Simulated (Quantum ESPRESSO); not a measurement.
# Easy axis of FeCo (c/a = 1.140) with Quantum ESPRESSO

Aim: the energy of FeCo (c/a = 1.140) with its moments along several crystal axes.

Main program and level: Quantum ESPRESSO 7.5; PBE; plane waves with PseudoDojo 0.4.1 SR PBE standard potentials, then spin–orbit coupling on the fully relativistic files of the same set.

Report form: the programs' logs are mostly left out.

## Step 1: The structure

It takes space group P4/mmm (No. 123, tetragonal). Conventional cell: a = 2.735 Å, b = 2.735 Å, c = 3.118 Å, α = 90.00°, β = 90.00°, γ = 90.00°. Nearest to Fe lie 8 Co at 2.48 Å and 4 Fe at 2.73 Å. Nearest to Co lie 8 Fe at 2.48 Å and 4 Co at 2.73 Å. Farther neighbours are not listed.

The lattice constants were typed from memory of published values and not checked against a source; the cell is strained from them at fixed volume.

## Step 2: Collinear run on scalar-relativistic files

pw.in

```
&CONTROL
  calculation = 'scf'
  prefix = 'pwscf'
  outdir = './tmp'
  pseudo_dir = './pseudo'
  disk_io = 'low'
/
&SYSTEM
  ibrav = 0
  celldm(1) = 8
  nat = 2
  ntyp = 2
  ecutwfc = 82
  nbnd = 26
  occupations = 'smearing'
  smearing = 'fd'
  degauss = 0.00367493
  nspin = 2
  starting_magnetization(1) = 0.175
  starting_magnetization(2) = 0.1176
/
&ELECTRONS
  conv_thr = 4d-11
  electron_maxstep = 150
  mixing_beta = 0.3
/
ATOMIC_SPECIES
Fe     55.8450 Fe.upf
Co     58.9332 Co.upf
CELL_PARAMETERS alat
   0.6460272059272    0.0000000000000    0.0000000000000
   0.0000000000000    0.6460272059272    0.0000000000000
   0.0000000000000    0.0000000000000    0.7364711517621
ATOMIC_POSITIONS crystal
Fe      0.0000000000    0.0000000000    0.0000000000
Co      0.5000000000    0.5000000000    0.5000000000
K_POINTS automatic
10 10 10 0 0 0
```

Started as:

```console
$ OMP_NUM_THREADS=1 mpirun -n 4 pw.x -nk 4 -in pw.in > pw.out
```

Wall time 59 s (4 MPI ranks of Arm Neoverse V1, shared host); peak memory 0.42 GiB; 3.9 min of CPU time.

Spin moment in the atom's sphere by atom:

```csv
atom,spin moment in the atom's sphere (μB)
Fe1,2.85
Co2,1.78
```

This step gave:

* smearing term TS: 0.01400 eV
* magnetization: 4.495 μB
* absolute magnetization: 4.811 μB
* final state: ferromagnetic

## Step 3: One pass along [001] on 10×10×10

Each pass runs in a folder of its own that holds a copy of a collinear save from that input. The collinear spin density is turned to the axis, and its potential is diagonalised once with spin–orbit coupling on fully relativistic PseudoDojo files; the sums over occupied states, with the smearing term, are then compared.

pass.in

```
&CONTROL
  calculation = 'nscf'
  prefix = 'pwscf'
  outdir = './tmp'
  pseudo_dir = './pseudo_fr'
  disk_io = 'nowf'
/
&SYSTEM
  ibrav = 0
  celldm(1) = 8
  nat = 2
  ntyp = 2
  ecutwfc = 82
  nbnd = 48
  occupations = 'smearing'
  smearing = 'fd'
  degauss = 0.00367493
  noncolin = .true.
  lspinorb = .true.
  lforcet = .true.
  starting_magnetization(1) = 0.175
  angle1(1) = 0
  angle2(1) = 0
  starting_magnetization(2) = 0.1176
  angle1(2) = 0
  angle2(2) = 0
/
&ELECTRONS
  conv_thr = 4d-11
  electron_maxstep = 150
  mixing_beta = 0.3
  startingpot = 'file'
  startingwfc = 'random'
  diago_thr_init = 1d-09
  diago_full_acc = .true.
/
ATOMIC_SPECIES
Fe     55.8450 Fe.upf
Co     58.9332 Co.upf
CELL_PARAMETERS alat
   0.6460272059272    0.0000000000000    0.0000000000000
   0.0000000000000    0.6460272059272    0.0000000000000
   0.0000000000000    0.0000000000000    0.7364711517621
ATOMIC_POSITIONS crystal
Fe      0.0000000000    0.0000000000    0.0000000000
Co      0.5000000000    0.5000000000    0.5000000000
K_POINTS automatic
10 10 10 0 0 0
```

Started as:

```console
$ OMP_NUM_THREADS=1 mpirun -n 4 pw.x -nk 4 -in pass.in > pass.out
```

Run time: 74 s. Hardware: 4 MPI ranks; peak memory 0.27 GiB; 4.9 min of CPU time.

## Step 4: One pass along [100] on 10×10×10

pass.in: that of step 3 with these lines changed.

```diff
@@ -21,6 +21,6 @@
   starting_magnetization(1) = 0.175
-  angle1(1) = 0
+  angle1(1) = 90
   angle2(1) = 0
   starting_magnetization(2) = 0.1176
-  angle1(2) = 0
+  angle1(2) = 90
   angle2(2) = 0
```

It took 2 min on 4 MPI ranks; peak memory 0.27 GiB; 7.9 min of CPU time.

## Step 5: One pass along [001] on 14×14×14

pass.in: that of step 4 with these lines changed.

```diff
@@ -21,6 +21,6 @@
   starting_magnetization(1) = 0.175
-  angle1(1) = 90
+  angle1(1) = 0
   angle2(1) = 0
   starting_magnetization(2) = 0.1176
-  angle1(2) = 90
+  angle1(2) = 0
   angle2(2) = 0
@@ -47,2 +47,2 @@
 K_POINTS automatic
-10 10 10 0 0 0
+14 14 14 0 0 0
```

The job ended after 2.6 min (4 MPI ranks; peak memory 0.27 GiB; 11 min of CPU time).

## Step 6: One pass along [100] on 14×14×14

pass.in: that of step 5 with these lines changed.

```diff
@@ -21,6 +21,6 @@
   starting_magnetization(1) = 0.175
-  angle1(1) = 0
+  angle1(1) = 90
   angle2(1) = 0
   starting_magnetization(2) = 0.1176
-  angle1(2) = 0
+  angle1(2) = 90
   angle2(2) = 0
```

Wall time 4.6 min (4 MPI ranks); peak memory 0.27 GiB.

## Step 7: The smearing term

The sum of energies times occupations is what pw.x prints as eband (for fewer than 100 k points). With Fermi–Dirac smearing the quantity to compare holds −TS as well, computed here from the energies and weights in the run's XML file (meV a cell, from the first axis, mesh 14×14×14):

| axis | plain sum | −TS | free energy |
| --- | --- | --- | --- |
| [001] | 0.0000 | 0.0000 | 0.0000 |
| [100] | 0.2567 | 0.0148 | 0.2715 |

## Step 8: Side by side

A pass yields neither state nor moment: for the force theorem these columns are the collinear run's. Anisotropy, by row:

```csv
way,mesh,axis,state,energy less the first axis' (meV a primitive cell),largest spin moment (μB),CPU time (s)
force theorem,10x10x10,[001],ferromagnetic,0,2.848,296.5
force theorem,10x10x10,[100],ferromagnetic,0.2745,2.848,475.3
force theorem,14x14x14,[001],ferromagnetic,0,2.848,634.4
force theorem,14x14x14,[100],ferromagnetic,0.2715,2.848,1113
```

## Step 9: Outcome

| Item | Value |
| --- | --- |
| state | ferromagnetic |
| largest spin moment | 2.85 μB |
| easy axis of those tried, on this mesh | [001] |
| energy along [100] less [001] (force theorem) | 0.271 meV a primitive cell, 1.9 MJ/m³ |

In words: On 14×14×14, leaving out the smearing term would shift a difference by 0.015 meV, against 0.27 meV for the largest. On this mesh the moments prefer [001] among the axes tried. By the force theorem the difference for the second axis goes 0.27 meV on 10×10×10 and 0.27 meV on 14×14×14, settled within a tenth between the last two meshes. Shape anisotropy is not included. The moments were started parallel in the primitive cell; if the crystal orders otherwise, its anisotropy is another. The cutoff lies under the 96 Ry that these files are usually run at.

[Logs and program files are shortened in this print: banners, set-up blocks, solver, clock and traceback lines can be left out without a mark of their own.]

[Logs are printed without paths, hosts, clocks, repeated set-up lines and the standing remarks that a program may print on its own settings, such as how far it seeks lower states.]

[Hosts, paths, dates, database ids (printed as entryN), source tags and the programs' standing remarks are cut or masked in the printed files.]

[Where a cell is said to come from a database of computed structures, the database is the Materials Project.]
